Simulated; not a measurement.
# Dielectric function and optical constants of InF (model structure), part 2 of 3

Aim: the dielectric function of InF (model structure), and the optical constants that follow from it. The cell was made here by substitution or stacking, whether or not such a phase is known. It was built so: All Cl replaced by F and Tl replaced by In in the Pm-3m structure of TlCl.

DFT, PBE, plane-wave PAW, default files, scalar-relativistic, independent-particle optical response without local fields.

So far: Set-up; Relaxation. The relaxed cell has a = 3.365 Å (conventional setting).

## Step 3: Ground state and bands

First the ground state: is it a metal or has it a gap?

This step: DFT, PBE, plane-wave PAW, default files, scalar-relativistic, ground state.

input.yaml reads:

```yaml
crystal:
  lattice:
    - [3.3653998727, 0.0, 0.0]
    - [0.0, 3.3653998727, 0.0]
    - [0.0, 0.0, 3.3653998727]
  atoms:
    - { symbol: In, position: [0.0, 0.0, 0.0] }
    - { symbol: F, position: [0.5, 0.5, 0.5] }
kpoints:
  mp_grid: { grid: [7, 7, 7] }
  band_path:
    path:
      - [[0.0, 0.0, 0.0], [0.0, 0.5, 0.0], [0.5, 0.5, 0.0], [0.0, 0.0, 0.0], [0.5, 0.5, 0.5], [0.0, 0.5, 0.0]]
      - [[0.5, 0.5, 0.0], [0.5, 0.5, 0.5]]
    npoints: 11
scf:
  occupations: { method: fermi_dirac, width: 0.05 }
  n_extra_bands: 6
hamiltonian:
  xc: pbe
  pseudopotentials: { kind: paw }
output:
  forces: true
  stress: true
  populations: true
  write_bands: true
  write_density: true
  write_potential: true
  elf: true
  volumetric_format: npy
```

The run is started by

```
> dft run input.yaml --threads 4 --pin off --max-ram 8192MiB --backend cpu --events-out ev --progress --plain --runs-dir out
```

Numbers of over 12 decimals in the logs are rounded to 6 here.

What it wrote:

```text
[...]
Crystal: 2 atoms, lattice volume = 38.116 Å³
Basis set: ecut = 420 eV, 739 PW (Γ), exchange–correlation on 48×48×48 points (8 copies of the dense FFT grid, shifted against one another)
Bands: 16, of which v1, the nominal top of the filled ones, is band 10 counted from 1 (9 counted from 0)
Symmetry: 48 space group operations
[...]
k-points: 20 of 343
[...]
SCF iter   1: F=—  HF=-6406.356878 eV  |F-HF|=—  |Δ(HF+E_count)|=         —  Δρ=7.68e-4  dr2=2.03e-4  ethr=1.77e-3  ⟨swp⟩=5.8  Hψ=1652  notcnv=0  defer=1
[...]
SCF iter   6: F=-6406.356547 eV  HF=-6406.356547 eV  |F-HF|=2.49e-8  |Δ(HF+E_count)|=   5.49e-8  Δρ=9.50e-6  dr2=2.67e-8  ethr=5.00e-10  ⟨swp⟩=10.4  Hψ=1868  notcnv=0
SCF 1 converged in 6 iterations: F = -6406.356547 eV  dr2 = 2.67e-8
[...]
NSCF: frozen V_eff on 68 k-points
SCF converged after 6 iterations
Free energy (F): -6406.356547 eV
[...]
Internal energy: -6406.356540 eV  (E = F + TS)
E sigma→0 (E₀):  -6406.356543 eV
Entropy (-TS):   -0.000006 eV (-0.003 meV/atom)
Fermi energy:    7.307407 eV
[...]
--- Stress (GPa, compression-positive) ---
       -0.006268       0.000000       0.000000
        0.000000      -0.006268       0.000000
        0.000000       0.000000      -0.006268
  P = ⅓ Tr σ = -0.0063 GPa (-0.063 kbar)
--- Band table (eV; the first three rows and the last of 20) ---
  k-point 0: bands = [... 6 lower, 1.2762, 3.5758, 3.5758, 3.5758, 15.0761, 15.0761, 15.0761, 16.3658, ... 2 higher]
  k-point 1: bands = [... 6 lower, 1.1812, 3.6220, 3.6220, 3.8239, 12.7139, 15.1431, 15.1431, 16.5770, ... 2 higher]
  k-point 2: bands = [... 6 lower, 0.9985, 3.7268, 3.7268, 4.5418, 9.9896, 15.2909, 15.2909, 17.2173, ... 2 higher]
  k-point 19: bands = [... 6 lower, 3.0723, 3.2120, 3.2120, 6.8647, 9.4993, 9.4993, 10.5253, 17.6907, ... 2 higher]
--- Löwdin populations: 2 sites ---
  site symbol       q [e]
     0     In     12.4422
     1      F      7.5153
  spilling = 0.002125 (of n_electrons = 20.000000)
```

Wall time 0.53 s (4 threads of Intel Xeon Platinum 8375C at 2.90GHz (Ice Lake), shared host); peak memory 0.36 GiB.

This step gave:

| Quantity | Value |
| --- | --- |
| free energy | -6406.3565 eV |
| Fermi energy | 7.307 eV |
| electrons | 20 |
| symmetry operations | 48 |
| pressure | -0.006268 GPa |
| volume | 38.12 Å³ |
| gap on the path | 0 eV |

There are states at the Fermi level within the smearing, so the occupations stay smeared and the carriers get a Drude term. The cell is left with a pressure of 0.0 GPa after its relaxation.

Electronic bands along the path, in eV, zero at the Fermi level; # counts the bands kept:

```
          point     #1     #2     #3     #4     #5    #6    #7     #8
              Γ  -6.03  -3.73  -3.73  -3.73   7.77  7.77  7.77   9.06
0.55 of the way  -6.29  -3.59  -3.59  -2.85   2.92  7.97  7.97   9.83
              X  -6.45  -3.48  -3.48  -1.15  -0.17  8.11  8.11  11.66
0.45 of the way  -5.95  -4.19  -3.47  -1.44   0.99  4.96  8.86  10.37
              M  -4.86  -4.86  -3.45  -2.28   2.67  2.67  8.02  10.38
0.45 of the way  -5.92  -4.35  -3.52  -2.02   3.37  3.77  8.59  11.20
              Γ  -6.03  -3.73  -3.73  -3.73   7.77  7.77  7.77   9.06
0.45 of the way  -5.79  -4.01  -4.01  -1.99   4.33  4.33  5.30  12.62
              R  -4.08  -4.08  -4.08   0.51   1.98  1.98  1.98  10.46
0.45 of the way  -5.11  -4.28  -3.84  -1.41   1.92  3.69  5.92  10.64
              X  -6.45  -3.48  -3.48  -1.15  -0.17  8.11  8.11  11.66
      jump to M  -4.86  -4.86  -3.45  -2.28   2.67  2.67  8.02  10.38
0.45 of the way  -4.55  -4.55  -3.74  -1.62   2.41  2.41  6.39   8.93
              R  -4.08  -4.08  -4.08   0.51   1.98  1.98  1.98  10.46
```

The electronic bands as a text plot (rows in eV, shown from -6.4 to 8.0 only):

```
    7.7 |****                  *****                  ***
    7.1 |*       *               * **                * *    *
    6.5 | *       *             *   **              *
    5.9 |                      *     ***           *  *
    5.3 |                      *        **        *  *       *
    4.7 |  *       *          *       **  **        *         *
    4.1 |           *        *          *        *
    3.5 |   *        *     **            ** *      *
    2.9 |             ******               * **  **       *    *
    2.3 |    *       **  **                 *** ***        ******
    1.7 |                                      *   **
    1.1 |     *    **                                *
    0.5 |         *                            *      **        *
   -0.1 |      ***                           ** *       **     *
   -0.7 |                                   *    *            *
   -1.3 |      ******                     **      ********   *
   -1.9 |     *      ** *****           **                 **
   -2.5 |    *         *     **      ***                  *
   -3.1 |  **                  **   *
   -3.7 |********************************        ***************
   -4.3 |          **      ***           *************       ****
   -4.9 |            ******               **      **      ***
   -5.5 |           **    **            **          **
   -6.1 |***********        ************              ****
         Γ      X      M          Γ            R        X|M     R
```

Valence density in the ac plane at fractional y = 0.000, with atoms of In within 0.2 Å of it. It is the smooth field of the valence electrons, not physical close to the nuclei.

Ten steps, logarithmic in the rise over the least value, from '_' (0 e/Å³) to '@' (13 e/Å³):
```
@@@@%%**==--....____....--==**%%@@
%%%%##**==::....____....::==**##%%
##****==--::..________..::--==****
++====--::..____________..::--====
----::::..________________..::::--
::......____________________......
......________________________....
__________________________________
__________________________________
......________________________....
::......____________________......
----::::..________________..::::--
++====--::..____________..::--====
##****==--::..________..::--==****
%%%%##**==::....____....::==**##%%
@@@@%%**==--....____....--==**%%@@
@@@@%%##++--::..____..::--++##%%@@
```
Atoms in or near the plane, at fractional coordinates: In at (0.00, 0.00).

ELF in the ac plane at fractional y = 0.000, with atoms of In within 0.2 Å of it. It is the smooth field of the valence electrons, not physical close to the nuclei.

Ten even steps from '0' (0.00) to '9' (0.33):
```
00159976446799510
01379876446789731
45799775335779975
99998753223578999
99877631111367789
87775311001135777
76653110000113566
44432100000012344
44432100000012344
76653110000113566
87775311001135777
99877631111367789
99998753223578999
45799775335779975
01379876446789731
00159976446799510
00049987447899400
```
Atoms in or near the plane, at fractional coordinates: In at (0.00, 0.00).

## Step 4: Spectrum

With the density converged, the vertical transitions are summed over the zone.

This step: DFT, PBE, plane-wave PAW, default files, scalar-relativistic, independent-particle optical response without local fields.

input.yaml, the sections that differ from step 3:

```yaml
kpoints:
  mp_grid: { grid: [9, 9, 9] }
scf:
  occupations: { method: fermi_dirac, width: 0.05 }
output:
  optics:
    e_range: [0, 30]
    de: 0.05
    sigma: 0.15
    drude_damping: 0.2
    nscf_kmesh: { grid: [12, 12, 12] }
    bands: auto
# crystal, hamiltonian: as in step 3
```

What it wrote:

```text
[...]
Crystal: 2 atoms, lattice volume = 38.116 Å³
Basis set: ecut = 420 eV, 739 PW (Γ)
Bands: 14, of which v1, the nominal top of the filled ones, is band 10 counted from 1 (9 counted from 0)
Symmetry: 48 space group operations
[...]
k-points: 35 of 729
[...]
SCF iter   1: F=—  HF=-6406.354490 eV  |F-HF|=—  |Δ(HF+E_count)|=         —  Δρ=7.70e-4  dr2=1.88e-4  ethr=1.77e-3  ⟨swp⟩=5.8  Hψ=2658  notcnv=0
[...]
SCF iter   8: F=-6406.354195 eV  HF=-6406.354195 eV  |F-HF|=3.64e-12  |Δ(HF+E_count)|=  4.73e-11  Δρ=1.61e-7  dr2=6.35e-12  ethr=1.00e-12  ⟨swp⟩=3.0  Hψ=1228  notcnv=0
SCF 1 converged in 8 iterations: F = -6406.354195 eV  dr2 = 6.35e-12
[...]
output.optics: what the bands over the 49 summed would add to eps1, eps2 and the energy-loss function is held between a lower and an upper bound (4 Lanczos steps). eps1, eps2 and their loss function (loss_summed_bands) are given on every row as the summed bands alone make them. Along an axis, on a row where the two bounds hold the loss function to about 1 % of the greater of itself and 0.5 % of |1/eps|, its cell (loss_completed) is given, with the completed eps1 and eps2 that it is formed of (a cell that is left empty reads nan in the table and null in the record). The two bounds hold it so along every axis on all 600 rows up to 30.000 eV. [rest of the remark cut]
SCF converged after 8 iterations
Free energy (F): -6406.354195 eV
[...]
Internal energy: -6406.354043 eV  (E = F + TS)
E sigma→0 (E₀):  -6406.354119 eV
Entropy (-TS):   -0.000152 eV (-0.076 meV/atom)
Fermi energy:    7.336622 eV
[...]
--- Band table (eV; the first three rows and the last of 35) ---
  k-point 0: bands = [... 6 lower, 1.2770, 3.5773, 3.5773, 3.5773, 15.0768, 15.0768, 15.0768, 16.3668]
  k-point 1: bands = [... 6 lower, 1.2168, 3.6060, 3.6060, 3.7284, 13.3460, 15.1185, 15.1185, 16.4945]
  k-point 2: bands = [... 6 lower, 1.0804, 3.6791, 3.6791, 4.1677, 11.1629, 15.2229, 15.2229, 16.8799]
  k-point 34: bands = [... 6 lower, 3.1363, 3.2184, 3.2184, 7.1207, 9.4167, 9.4167, 10.1636, 17.7041]
```

The job ended after 22 s (4 threads; peak memory 1.1 GiB; 84 s of CPU time).

Read-outs, printed or worked out from the files:

```
main peak of the optical conductivity above 1 eV, first axis : 4.293 eV
centre of weight of the strongest loss peak in the window    : 10.78 eV
Drude plasma energy, first axis                              : 1.216 eV
bands summed                                                 : 49
spectra valid up to                                          : 50.2932 eV
program's estimate of the k-sum error in Im epsilon          : 0.08 %
electrons in the f-sum                                       : 18.36
```

The Im ε, any direction by photon energy; read off at these points:

```
photon energy (eV)  Im ε, any direction
               1.0                0.811
               2.0                 4.75
               3.0                 7.48
               3.6                 10.9
               4.0                 9.95
               5.0                 6.08
               6.0                 3.72
               6.2                 4.32
               7.0                 3.19
               8.0                 1.74
               9.0                 1.25
              10.0                0.985
              11.0                0.473
              12.0                0.447
              13.0                0.496
              14.0                0.629
              15.0                 1.09
              16.0                0.731
              17.0                0.796
              18.0                0.573
              19.0                0.460
              20.0                0.451
              21.0                0.448
              22.0                0.654
              23.0                0.341
              24.0                0.310
              25.0                0.541
              26.0                0.348
              27.0                0.321
              28.0                0.364
              29.0                0.402
              30.0                0.346
```

Table of Re ε, any direction by photon energy:

```
photon energy (eV)  Re ε, any direction
                 1                 9.89
                 2                 9.23
                 3                 8.03
                 4                 2.12
                 5                -2.11
                 6                0.380
                 7               -0.586
                 8               -0.757
                 9               -0.186
                10              -0.0332
                11                0.249
                12                0.577
                13                 1.03
                14                 1.09
                15                0.901
                16                 1.21
                17                0.662
                18                0.700
                19                0.874
                20                0.930
                21                 1.00
                22                0.974
                23                0.890
                24                 1.08
                25                 1.18
                26                0.870
                27                 1.12
                28                 1.05
                29                 1.05
                30                 1.20
```

(Part 2 of 3 ends here.)

[Logs are printed without paths, hosts, clocks, repeated set-up lines and the standing remarks that a program may print on its own settings, such as how far it seeks lower states.]

[Hosts, paths, dates, database ids (printed as entryN), source tags and the programs' standing remarks are cut or masked in the printed files.]
